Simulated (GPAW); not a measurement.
# H-SiC-H chair monolayer: dipole along the normal against field, fitted and tested on a withheld row

System: H-SiC-H chair monolayer, 2 H, 1 C and 1 Si in the cell. Cell as run: a = 3.129, b = 3.129, c = 19.182 Å, angles 90.0, 90.0, 120.0°, 4 atoms. From the study “Screening of a field by H-SiC-H chair monolayer”.

Method: GPAW, PAW setups; layer in a repeated cell with vacuum, relaxation of atoms and in-plane cell; induced dipole against applied field (GPAW 26.7.0). Settings shared by all rows: cutoff 500 eV. The levels nearest the Fermi level on the mesh lie 3.79 eV apart, so the slab is gapped there: the smearing puts the Fermi level inside the gap, and from either face the ionisation energy is the work function plus 1.0 eV. Both are Kohn-Sham levels on the mesh, and semilocal gaps are too small, so the affinity tends to come out too large and the ionisation energy too small. The relaxation of atoms and cell ran in a fully periodic cell without the dipole layer, so the atoms of this polar layer felt a small spurious field. The layer's cell and atoms come from the relaxation; spin-orbit coupling and temperature are left out.

Computed values, one withheld:

| field (V/Å) | dipole along the normal (e·Å) |
| --- | --- |
| -0.2 | -0.11373 |
| -0.1 | -0.09778 |
| -0.05 | -0.08981 |
| 0 | -0.08183 |
| 0.05 | -0.07385 |
| 0.1 | ? |
| 0.2 | -0.04988 |
| 0.3 | -0.03387 |

Q: What dipole along the normal should the row at field = 0.1 V/Å hold? Fit a suitable law to the other rows.

**Law.** In a weak field the induced dipole is proportional to the field, so the points should lie on a straight line whose intercept is the permanent dipole. In symbols, p = c0 + c1 F, with dipole along the normal in e·Å.

**Fit.** Least squares on 7 rows: the means are 0.0285714 for F and -0.07725 for the value; the sums about the means are Sxx = 0.179286 and Sxy = 0.028635. So c1 = Sxy/Sxx = 0.159717 and c0 = -0.07725 − c1 × 0.0285714 = -0.0818133.

| field (V/Å) | computed | fit | computed − fit |
| --- | --- | --- | --- |
| -0.2 | -0.11373 | -0.113757 | 0.000027 |
| -0.1 | -0.09778 | -0.097785 | 0.000005 |
| -0.05 | -0.08981 | -0.089799 | -0.000011 |
| 0 | -0.08183 | -0.081813 | -0.000017 |
| 0.05 | -0.07385 | -0.073827 | -0.000023 |
| 0.2 | -0.04988 | -0.049870 | -0.000010 |
| 0.3 | -0.03387 | -0.033898 | 0.000028 |

The slope, 0.16 e Å²/V, is the response of the cell; times 14.40 eV Å it is a polarisability volume α of 2.3 Å³. Over the cell's area of 8.479 Å², 4πα/A = 3.41 Å, which in a slab model is d (1 − 1/ε).

**Prediction.** At field = 0.1 V/Å the law predicts -0.065842 e·Å. The computed value is -0.06587 e·Å, 0.000028 below the prediction (under 0.1 % of it). The row lies between fitted rows, so this is an interpolation. The miss is 1.5 times the rms residual of the fit, 0.000019.

Wall times in the study that this comes from, which may hold more runs than are used here (GPAW, whole script, PBE, SiH2C, 4 atoms, k-mesh 12×12, cutoff 500 eV): 8 runs, 19 to 74 s each, on 1 thread of Arm Neoverse V1, shared host.

[Hosts, paths, dates, database ids (printed as entryN), source tags and the programs' standing remarks are cut or masked in the printed files.]
